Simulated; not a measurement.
# SiC/TaN: a contact from a semiconductor to a metal, part 2 of 5

Wanted: barrier heights, local density of states and T(E) for SiC/TaN. The semiconductor is SiC zinc blende(111), undoped, with its far face capped by hydrogen, and the metal is TaN rock salt(111), in direct contact. After relaxation the nearest pair at the metal is Ta–Si at 3.00 Å, at a slant. The common net has a side of 3.097 Å, which strains the semiconductor by +0.0 % and the metal by -0.9 %, against typed lattice constants near PBE's. The first steps treat the bulk crystals alone.

PBE DFT, plane waves, PAW files (the session's first sound run).

So far. Step 2 (The strained electrode, electrode SiC zinc blende(111)): Little changed from the start: no atom moved by 0.005 Å and no cell edge by 0.1 %.

### Step 3. Layer spacing of the electrode, electrode TaN rock salt(111)

System of this step: TaN. Symmetry: R-3m, No. 166, trigonal system. The conventional cell has a = 3.097 Å, b = 3.097 Å, c = 7.704 Å, α = 90.00°, β = 90.00°, γ = 120.00°. Nearest to Ta lie 6 N at 2.20 Å. N has 6 Ta at 2.20 Å nearest. Farther neighbours and most contacts between anions are not listed.

The electrode is held to the junction's net and relaxed along the normal; its spacing is used for the ideal lead layers.

File input.yaml:

```yaml
crystal:
  lattice:
    - [3.097, 0.0, 0.0]
    - [-1.5485, 2.6820806755, 0.0]
    - [0.0, 0.0, 7.7043809547]
  atoms:
    - { symbol: Ta, position: [0.0, 0.0, 0.0] }
    - { symbol: "N", position: [0.3333333333, 0.6666666667, 0.1666666667] }
    - { symbol: Ta, position: [0.6666666667, 0.3333333333, 0.3333333333] }
    - { symbol: "N", position: [0.0, 0.0, 0.5] }
    - { symbol: Ta, position: [0.3333333333, 0.6666666667, 0.6666666667] }
    - { symbol: "N", position: [0.6666666667, 0.3333333333, 0.8333333333] }
kpoints:
  mp_grid: { grid: [12, 12, 4] }
scf:
  occupations: { method: fermi_dirac, width: 0.1 }
  max_iter: 150
hamiltonian:
  xc: pbe
relax:
  f_tol: 0.01
  max_steps: 40
  cell: { fix: [a, b, angles] }
```

The run is started by

```
dft run input.yaml --threads 4 --pin off --max-ram 12288MiB --backend cpu --events-out ev --progress --plain --runs-dir out
```

Numbers of over 12 decimals in the logs are rounded to 6 here.

Output:

```text
[...]
Crystal: 6 atoms, lattice volume = 63.996 Å³
Basis set: ecut = 420 eV, 1225 PW (Γ), exchange–correlation on 48×48×108 points (8 copies of the dense FFT grid, shifted against one another)
Bands: 33, of which v1, the nominal top of the filled ones, is band 27 counted from 1 (26 counted from 0)
Symmetry: 36 space group operations
[...]
k-points: 69 of 576
[...]
SCF iter   1: F=—  HF=-30953.782559 eV  |F-HF|=—  |Δ(HF+E_count)|=         —  Δρ=1.88e-3  dr2=1.28e-3  ethr=1.77e-3  ⟨swp⟩=5.4  Hψ=20097  notcnv=0  defer=14
automatic band count: the SCF goes on with 39 bands, as 33 were too few: the levels above may hold too much charge
[...]
SCF iter   2: F=—  HF=-30953.782497 eV  |F-HF|=—  |Δ(HF+E_count)|=   6.18e-5  Δρ=9.86e-4  dr2=2.60e-4  ethr=2.36e-6  ⟨swp⟩=2.0  Hψ=5083  notcnv=0  defer=14
[...]
SCF iter   6: F=-30953.782885 eV  HF=-30953.782885 eV  |F-HF|=6.18e-11  |Δ(HF+E_count)|=   8.70e-9  Δρ=1.17e-6  dr2=4.10e-10  ethr=2.31e-11  ⟨swp⟩=2.0  Hψ=7804  notcnv=0
SCF 1 converged in 6 iterations: F = -30953.782885 eV  dr2 = 4.10e-10
[...]
relax step   1: F+E_penalty+E_count = -30953.78288458 eV  Δ(F+E_penalty+E_count) = +0.000e0 eV  max|allowed force component| = 3.163e-27 eV/Å  Δτ_max = 0.0000 Å  P = +3.467 GPa  Ω = 63.996 Å³  fix = [a, b, alpha, beta, gamma]  reactions: a +4.412, b +4.412 GPa  (6 SCF iters, dr2 threshold 1.00e-7 eV, accepted)
Crystal: 6 atoms, lattice volume = 64.304 Å³
Basis set: ecut = 420 eV, 1249 PW (Γ), exchange–correlation on 48×48×108 points (8 copies of the dense FFT grid, shifted against one another)
Bands: 39, of which v1, the nominal top of the filled ones, is band 27 counted from 1 (26 counted from 0)
[...]
SCF iter   6: F=-30953.783005 eV  HF=-30953.783005 eV  |F-HF|=3.64e-12  |Δ(HF+E_count)|=  3.93e-10  Δρ=3.16e-7  dr2=4.93e-11  ethr=9.55e-12  ⟨swp⟩=1.2  Hψ=6891  notcnv=0
SCF 2 converged in 6 iterations: F = -30953.783005 eV  dr2 = 4.93e-11
relax step   2: F+E_penalty+E_count = -30953.78300491 eV  Δ(F+E_penalty+E_count) = -1.203e-4 eV  max|allowed force component| = 4.687e-26 eV/Å  Δτ_max = 0.0000 Å  P = +1.822 GPa  Ω = 64.304 Å³  energy of the carried Pulay correction = -9.626e-4 eV  fix = [a, b, alpha, beta, gamma]  reactions: a +2.953, b +2.953 GPa  (6 SCF iters, dr2 threshold 6.00e-7 eV, accepted)
Crystal: 6 atoms, lattice volume = 64.237 Å³
[...]
SCF iter   6: F=-30953.783308 eV  HF=-30953.783308 eV  |F-HF|=0.00e0  |Δ(HF+E_count)|=  1.09e-11  Δρ=6.44e-8  dr2=1.71e-12  ethr=1.00e-12  ⟨swp⟩=1.0  Hψ=5973  notcnv=0
SCF 3 converged in 6 iterations: F = -30953.783308 eV  dr2 = 1.71e-12
relax step   3: F+E_penalty+E_count = -30953.78330826 eV  Δ(F+E_penalty+E_count) = -3.034e-4 eV  max|allowed force component| = 1.296e-26 eV/Å  Δτ_max = 0.0000 Å  P = +2.177 GPa  Ω = 64.237 Å³  energy of the carried Pulay correction = -7.531e-4 eV  fix = [a, b, alpha, beta, gamma]  reactions: a +3.269, b +3.269 GPa  (6 SCF iters, dr2 threshold 4.84e-7 eV, accepted)
[...]
SCF iter   8: F=-30953.784062 eV  HF=-30953.784062 eV  |F-HF|=3.64e-12  |Δ(HF+E_count)|=    0.00e0  Δρ=2.19e-10  dr2=1.60e-17  ethr=1.00e-12  ⟨swp⟩=1.2  Hψ=5683  notcnv=0
SCF 4 converged in 8 iterations: F = -30953.784062 eV  dr2 = 1.60e-17
relax step   4: F+E_penalty+E_count = -30953.78406187 eV  Δ(F+E_penalty+E_count) = -7.536e-4 eV  max|allowed force component| = 8.732e-28 eV/Å  Δτ_max = 0.0000 Å  P = +2.196 GPa  Ω = 64.237 Å³  fix = [a, b, alpha, beta, gamma]  reactions: a +3.280, b +3.280 GPa  stress off target by 2.81e-2 GPa on what of the cell is left free  SCF on the basis re-selected at this cell (its energy is not comparable with the rows above)  (8 SCF iters)
basis re-selected at this cell: Δ(F+E_penalty+E_count) = -7.536e-4 eV, ΔP = +0.019 GPa vs the last step (what re-selecting the basis moved, of the pressure what is left beyond the Pulay correction that the steps carried, after the strain that the cell walked since its last selection, with what the two solves' SCF thresholds leave and, on support functions, any second-order correction that the steps lacked; it is no m [...]
SCF converged after 8 iterations
Free energy (F): -30953.784062 eV
[...]
Internal energy: -30953.700516 eV  (E = F + TS)
E sigma→0 (E₀):  -30953.742289 eV
Entropy (-TS):   -0.083546 eV (-13.924 meV/atom)
Fermi energy:    21.525876 eV
[...]
--- Stress (GPa, compression-positive) ---
        3.279871       0.000000       0.000000
        0.000000       3.279871      -0.000000
        0.000000      -0.000000       0.028078
  P = ⅓ Tr σ = 2.1959 GPa (21.959 kbar)
--- Relaxed structure (3 steps of the walk, 3 accepted, 1 SCFs on fresh bases) ---
[...]
cell:  # Å, volume = 64.2370 Å³
    - [3.097000, 0, 0]
    - [-1.548500, 2.682081, 0]
    - [0, 0, 7.733429]
  atoms:
    - { symbol: Ta, position: [0, 0, 0] }
    - { symbol: N, position: [0.333333, 0.666667, 0.166667] }
    - { symbol: Ta, position: [0.666667, 0.333333, 0.333333] }
    - { symbol: N, position: [0, 0, 0.500000] }
    - { symbol: Ta, position: [0.333333, 0.666667, 0.666667] }
    - { symbol: N, position: [0.666667, 0.333333, 0.833333] }
```

Elapsed: 8.5 s, on 4 threads of Arm Neoverse V1, shared host; peak memory 0.46 GiB; 32 s of CPU time.

Relaxation path:

```csv
step,energy less that of the first step (eV),largest force component (eV/Å),pressure (GPa),volume (Å³)
1,0.0000,0.0000,3.47,64.00
2,-0.0001,0.0000,1.82,64.30
3,-0.0004,0.0000,2.18,64.24
4*,-0.0012,0.0000,2.20,64.24
```

Relaxation steps marked * repeat the geometry before them on a plane-wave basis chosen anew for their cell, so energy and pressure can jump there.

Forces are held to the 36 operations that the run works with; a distortion that breaks them can't arise in this run.

```csv
"conventional cell, symmetrised",before,after,change
a (Å),3.097,3.097,-0.0 %
b (Å),3.097,3.097,-0.0 %
c (Å),7.704,7.733,+0.4 %
volume (Å³/atom),10.67,10.71,+0.4 %
```

The relaxed structure:

```cif
data_structure
_symmetry_space_group_name_H-M 'P 1'
_symmetry_Int_Tables_number 1
_cell_length_a 3.0970
_cell_length_b 3.0970
_cell_length_c 7.7334
_cell_angle_alpha 90.000
_cell_angle_beta 90.000
_cell_angle_gamma 120.000
_cell_volume 64.24
loop_
_atom_site_label
_atom_site_type_symbol
_atom_site_fract_x
_atom_site_fract_y
_atom_site_fract_z
_atom_site_occupancy
Ta1 Ta 0.00000 0.00000 0.00000 1
N2 N 0.33333 0.66667 0.16667 1
Ta3 Ta 0.66667 0.33333 0.33333 1
N4 N 0.00000 0.00000 0.50000 1
Ta5 Ta 0.33333 0.66667 0.66667 1
N6 N 0.66667 0.33333 0.83333 1
```

Numbers from this step:

```yaml
free_energy: -30953.7841 eV
fermi_energy: 21.53 eV
pressure: 2.196 GPa
```

### Step 4. Relaxing the interfaces

System of this step: SiC/TaN. The cell holds 18 atoms: 6 C, 6 Si, 3 Ta, 2 N and 1 H. Cell: a = 3.097 Å, b = 3.097 Å, c = 36.668 Å, α = 90.0°, β = 90.0°, γ = 120.0°. Vacuum lies along c.

The bonds at the contact set its dipole, and with it the barrier heights, so the interface is relaxed first in a short slab. The dipole correction removes the field between the unlike outer faces.

File input.yaml:

```yaml
crystal:
  lattice:
    - [3.097, 0.0, 0.0]
    - [-1.5485, 2.6820806755, 0.0]
    - [0.0, 0.0, 36.6682995094]
  atoms:
    - { symbol: C, position: [0.0, 0.0, 0.2181721025] }
    - { symbol: Si, position: [0.33333333, 0.66666667, 0.2354136109] }
    - { symbol: C, position: [0.33333333, 0.66666667, 0.2871381359] }
    - { symbol: Si, position: [0.66666667, 0.33333333, 0.3043796442] }
    - { symbol: C, position: [0.66666667, 0.33333333, 0.3561041692] }
    - { symbol: Si, position: [0.0, 0.0, 0.3733456775] }
    - { symbol: C, position: [0.0, 0.0, 0.4257069822] }
    - { symbol: Si, position: [0.33333333, 0.66666667, 0.4429484905] }
    - { symbol: C, position: [0.33333333, 0.66666667, 0.4946730155] }
    - { symbol: Si, position: [0.66666667, 0.33333333, 0.5119145238] }
    - { symbol: C, position: [0.66666667, 0.33333333, 0.5636390488] }
    - { symbol: Si, position: [0.0, 0.0, 0.5808805572] }
    - { symbol: Ta, position: [0.33333333, 0.66666667, 0.6417544815] }
    - { symbol: "N", position: [0.66666667, 0.33333333, 0.6767728355] }
    - { symbol: Ta, position: [0.0, 0.0, 0.7117911895] }
    - { symbol: "N", position: [0.33333333, 0.66666667, 0.7468095435] }
    - { symbol: Ta, position: [0.66666667, 0.33333333, 0.7818278975] }
    - { symbol: H, position: [0.0, 0.0, 0.1881734384] }
kpoints:
  mp_grid: { grid: [8, 8, 1] }
scf:
  occupations: { method: fermi_dirac, width: 0.1 }
  max_iter: 150
hamiltonian:
  xc: pbe
efield:
  axis: 3
  dipole_correction: true
relax:
  f_tol: 0.04
  max_steps: 60
output:
  forces: true
```

Output:

```text
[...]
Crystal: 18 atoms, lattice volume = 304.582 Å³
Basis set: ecut = 420 eV, 5919 PW (Γ), exchange–correlation on 48×48×500 points (8 copies of the dense FFT grid, shifted against one another)
Bands: 67, of which v1, the nominal top of the filled ones, is band 49 counted from 1 (48 counted from 0)
Symmetry: 6 space group operations
[...]
k-points: 10 of 64 (time reversal used)
[...]
SCF iter   1: F=—  HF=-35904.937511 eV  |F-HF|=—  |Δ(HF+E_count)|=         —  Δρ=6.16e-3  dr2=1.69e0  ethr=1.77e-3  p=-0.145 e·Å  D=-8.62e-2 V/Å  ΔV_dip=3.16 eV  dr2_dipole=1.16e0  V_vac-E_F(+/−)=5.38/2.22 eV  ⟨swp⟩=10.1  Hψ=3799  notcnv=0  defer=16
efield: sawtooth ramp at fractional position 0.9350 (placed from the atoms, in the widest stretch of the axis that holds none; the zero of the levels goes with the place), width 0.1000; the density the first Hamiltonian is built on has a dipole p = -0.145 e·Å; the dipole correction subtracts the counter field D = -8.62e-2 V/Å, which shifts the + side's vacuum level by +3.16 eV against the − side's; the planar-averaged density in the ramp window peaks in size at 9.1e-5 e/Å³
[...]
SCF iter   2: F=—  HF=-35905.257605 eV  |F-HF|=—  |Δ(HF+E_count)|=   3.20e-1  Δρ=1.20e-2  dr2=9.07e0  ethr=1.73e-3  p=0.040 e·Å  D=2.39e-2 V/Å  ΔV_dip=-0.88 eV  dr2_dipole=9.11e0  V_vac-E_F(+/−)=4.83/5.71 eV  ⟨swp⟩=3.8  Hψ=1131  notcnv=0  defer=34  recentre
[...]
SCF iter  12: F=-35904.850973 eV  HF=-35904.850989 eV  |F-HF|=1.60e-5  |Δ(HF+E_count)|=   2.47e-6  Δρ=3.47e-5  dr2=1.91e-5  ethr=4.08e-8  p=-0.069 e·Å  D=-4.08e-2 V/Å  ΔV_dip=1.50 eV  dr2_dipole=3.17e-7  V_vac-E_F(+/−)=4.92/3.43 eV  ⟨swp⟩=5.0  Hψ=2241  notcnv=0
WARN: efield: at this solve's end the planar-averaged density reaches 3.02e-5 e/Å³ inside the ramp window [0.9077, 0.0623] (bound 1e-5 e/Å³); the window's nearer edge stands 4.62 Å from this solve's nearest atom along the axis. Its work functions, free energy, forces, stress, dipole, levels and responses can be off, and this figure does not tell by how much. A short vacuum, a low `basis.ecutwfc` or `basis.ecutrho_ratio` and negative occupations (`scf.occupations.method`) can put density there. See the manual's quickstart, § The vacuum guard
SCF 1 converged in 12 iterations: F = -35904.850973 eV  dr2 = 1.91e-5
[...]
relax step   1: F+E_penalty+E_count = -35904.85097292 eV  Δ(F+E_penalty+E_count) = +0.000e0 eV  max|allowed force component| = 1.911e0 eV/Å  Δτ_max = 0.0000 Å  (12 SCF iters, dr2 threshold 4.00e-5 eV, accepted)
[...]
SCF iter   1: F=—  HF=-35905.120522 eV  |F-HF|=—  |Δ(HF+E_count)|=         —  Δρ=9.25e-3  dr2=1.47e0  ethr=1.54e-3  p=-0.069 e·Å  D=-4.08e-2 V/Å  ΔV_dip=1.50 eV  dr2_dipole=1.15e-1  V_vac-E_F(+/−)=5.06/3.56 eV  ⟨swp⟩=1.2  Hψ=2601  notcnv=0  defer=37
efield: sawtooth ramp at fractional position 0.9350 (handed on by an earlier solve), width 0.1000; the density the first Hamiltonian is built on has a dipole p = -0.069 e·Å; the dipole correction subtracts the counter field D = -4.08e-2 V/Å, which shifts the + side's vacuum level by +1.50 eV against the − side's; the planar-averaged density in the ramp window peaks in size at 3.2e-5 e/Å³
[...]
SCF iter   2: F=—  HF=-35905.053850 eV  |F-HF|=—  |Δ(HF+E_count)|=   6.67e-2  Δρ=4.52e-3  dr2=2.27e-1  ethr=1.50e-3  p=-0.107 e·Å  D=-6.36e-2 V/Å  ΔV_dip=2.33 eV  dr2_dipole=2.88e-2  V_vac-E_F(+/−)=4.90/2.57 eV  ⟨swp⟩=4.0  Hψ=1346  notcnv=0  defer=46
[...]
SCF iter   7: F=-35905.010043 eV  HF=-35905.010061 eV  |F-HF|=1.78e-5  |Δ(HF+E_count)|=   1.56e-5  Δρ=9.91e-5  dr2=4.28e-5  ethr=1.02e-7  p=-0.071 e·Å  D=-4.24e-2 V/Å  ΔV_dip=1.56 eV  dr2_dipole=4.24e-7  V_vac-E_F(+/−)=4.94/3.38 eV  ⟨swp⟩=4.0  Hψ=2855  notcnv=0
[...]
SCF 2 converged in 7 iterations: F = -35905.010043 eV  dr2 = 4.28e-5
relax step   2: F+E_penalty+E_count = -35905.01004333 eV  Δ(F+E_penalty+E_count) = -1.591e-1 eV  max|allowed force component| = 6.569e-1 eV/Å  Δτ_max = 0.1999 Å  (7 SCF iters, dr2 threshold 1.00e-4 eV, accepted)
SCF iter   1: F=—  HF=-35905.068869 eV  |F-HF|=—  |Δ(HF+E_count)|=         —  Δρ=3.96e-3  dr2=2.95e-1  ethr=2.36e-3  p=-0.071 e·Å  D=-4.24e-2 V/Å  ΔV_dip=1.56 eV  dr2_dipole=2.45e-2  V_vac-E_F(+/−)=4.89/3.34 eV  ⟨swp⟩=3.8  Hψ=1244  notcnv=0  defer=45
[...]
SCF iter   7: F=-35905.051342 eV  HF=-35905.051358 eV  |F-HF|=1.63e-5  |Δ(HF+E_count)|=   1.92e-6  Δρ=5.06e-5  dr2=2.19e-5  ethr=2.75e-8  p=-0.069 e·Å  D=-4.09e-2 V/Å  ΔV_dip=1.50 eV  dr2_dipole=1.72e-7  V_vac-E_F(+/−)=4.93/3.44 eV  ⟨swp⟩=5.3  Hψ=2341  notcnv=0
[...]
SCF 3 converged in 7 iterations: F = -35905.051342 eV  dr2 = 2.19e-5
relax step   3: F+E_penalty+E_count = -35905.05134184 eV  Δ(F+E_penalty+E_count) = -4.130e-2 eV  max|allowed force component| = 1.625e-1 eV/Å  Δτ_max = 0.0676 Å  (7 SCF iters, dr2 threshold 2.70e-5 eV, accepted)
[...]
relax step   4: F+E_penalty+E_count = -35905.05432502 eV  Δ(F+E_penalty+E_count) = -2.983e-3 eV  max|allowed force component| = 8.313e-2 eV/Å  Δτ_max = 0.0198 Å  (8 SCF iters, dr2 threshold 1.65e-6 eV, accepted)
SCF iter   1: F=—  HF=-35905.055127 eV  |F-HF|=—  |Δ(HF+E_count)|=         —  Δρ=2.97e-4  dr2=1.45e-3  ethr=4.16e-6  p=-0.065 e·Å  D=-3.89e-2 V/Å  ΔV_dip=1.43 eV  dr2_dipole=6.73e-4  V_vac-E_F(+/−)=4.94/3.51 eV  ⟨swp⟩=2.1  Hψ=1233  notcnv=0  defer=40
[...]
SCF iter   8: F=-35905.054787 eV  HF=-35905.054787 eV  |F-HF|=8.79e-9  |Δ(HF+E_count)|=   4.23e-9  Δρ=2.34e-6  dr2=3.55e-8  ethr=1.02e-10  p=-0.067 e·Å  D=-3.97e-2 V/Å  ΔV_dip=1.46 eV  dr2_dipole=2.73e-9  V_vac-E_F(+/−)=4.94/3.49 eV  ⟨swp⟩=5.4  Hψ=2361  notcnv=0
[...]
SCF 5 converged in 8 iterations: F = -35905.054787 eV  dr2 = 3.55e-8
relax step   5: F+E_penalty+E_count = -35905.05478666 eV  Δ(F+E_penalty+E_count) = -4.616e-4 eV  max|allowed force component| = 2.027e-2 eV/Å  Δτ_max = 0.0043 Å  (8 SCF iters, accepted)
SCF converged after 8 iterations
Free energy (F): -35905.054787 eV
[...]
Internal energy: -35904.939773 eV  (E = F + TS)
E sigma→0 (E₀):  -35904.997280 eV
Entropy (-TS):   -0.115013 eV (-6.390 meV/atom)
Fermi energy:    6.723135 eV
Dipole field:    D = -0.039687 V/Å  (p = -0.066802 e·Å, saw-weighted, corrected)
Work function:   Φ+ = 4.9441 eV   Φ− = 3.4893 eV
Levels:          The Fermi level and band energies are counted from a zero that moves with the ramp; work functions are not
Vacuum region:   at the solve's end the planar-averaged density reaches 3.33e-5 e/Å³ inside the ramp window [0.9077, 0.0623] (bound 1e-5 e/Å³)
[...]
--- Forces (eV/Å), atoms counted from 1 ---
  atom   1  C     -0.00000000     0.00000000    -0.00035701
  atom   2  Si     0.00000000    -0.00000000     0.00003048
  atom   3  C     -0.00000000     0.00000000     0.00057365
  atom   4  Si     0.00000000    -0.00000000    -0.00026934
  atom   5  C     -0.00000000     0.00000000    -0.00305002
  atom   6  Si     0.00000000    -0.00000000     0.00343359
  atom   7  C     -0.00000000     0.00000000     0.00012249
  atom   8  Si     0.00000000    -0.00000000     0.00173007
  atom   9  C     -0.00000000     0.00000000     0.00378776
  atom  10  Si     0.00000000    -0.00000000    -0.00607865
  atom  11  C     -0.00000000     0.00000000     0.00345166
  atom  12  Si     0.00000000    -0.00000000     0.00248992
  atom  13  Ta    -0.00000000     0.00000000     0.00752068
  atom  14  N     -0.00000000     0.00000000    -0.02027024
  atom  15  Ta     0.00000000    -0.00000000     0.01433165
  atom  16  N     -0.00000000     0.00000000    -0.01341034
  atom  17  Ta     0.00000000    -0.00000000     0.00553953
  atom  18  H      0.00000000    -0.00000000     0.00033147
  max |Σ_I F_I| component: 9.27e-5 eV/Å
--- Relaxed structure (5 steps of the walk, 5 accepted, 0 SCFs on fresh bases) ---
  F+E_penalty+E_count = -35905.05478666 eV   max|allowed force component| = 2.027e-2 eV/Å
  atoms:
    - { symbol: C, position: [0, 0, 0.218211] }
    - { symbol: Si, position: [0.333333, 0.666667, 0.234471] }
    - { symbol: C, position: [0.333333, 0.666667, 0.286160] }
    - { symbol: Si, position: [0.666667, 0.333333, 0.303435] }
    - { symbol: C, position: [0.666667, 0.333333, 0.355148] }
    - { symbol: Si, position: [-4.2144925012103233e-19, 0, 0.372384] }
    - { symbol: C, position: [-6.99055847189096e-19, 0, 0.424112] }
    - { symbol: Si, position: [0.333333, 0.666667, 0.441342] }
    - { symbol: C, position: [0.333333, 0.666667, 0.493097] }
    - { symbol: Si, position: [0.666667, 0.333333, 0.510242] }
    - { symbol: C, position: [0.666667, 0.333333, 0.562120] }
    - { symbol: Si, position: [0, 0, 0.581015] }
    - { symbol: Ta, position: [0.333333, 0.666667, 0.646718] }
    - { symbol: N, position: [0.666667, 0.333333, 0.679461] }
    - { symbol: Ta, position: [6.742096266839926e-19, 0, 0.713330] }
    - { symbol: N, position: [0.333333, 0.666667, 0.748764] }
    - { symbol: Ta, position: [0.666667, 0.333333, 0.783390] }
    - { symbol: H, position: [0, 0, 0.188048] }
```

It took 27 s on 4 threads; peak memory 0.82 GiB.

Relaxation path:

```csv
step,energy less that of the first step (eV),largest force component (eV/Å)
1,0.0000,1.9111
2,-0.1591,0.6569
3,-0.2004,0.1625
4,-0.2034,0.0831
5,-0.2038,0.0203
```

Forces are held to the 6 operations that the run works with; a distortion that breaks them can't arise in this run.

The atoms that moved most (Å):

```csv
atom,dx,dy,dz,length
Ta13,0.000,0.000,0.182,0.182
N14,0.000,0.000,0.099,0.099
N16,0.000,0.000,0.072,0.072
Si10,0.000,0.000,-0.061,0.061
Si8,0.000,0.000,-0.059,0.059
C7,0.000,0.000,-0.059,0.059
C9,0.000,0.000,-0.058,0.058
Ta17,0.000,0.000,0.057,0.057
```

Numbers from this step:

```yaml
free_energy: -35905.0548 eV
fermi_energy: 6.723 eV
```

The largest force component on a free atom ends at 0.020 eV/Å. At one or more of this run's solves the program warned of density in the dipole ramp over its bound, where dipole, forces and levels can be off.

(Part 2 of 5 ends here.)

[Logs are printed without paths, hosts, clocks, repeated set-up lines and the standing remarks that a program may print on its own settings, such as how far it seeks lower states.]

[Hosts, paths, dates, database ids (printed as entryN), source tags and the programs' standing remarks are cut or masked in the printed files.]
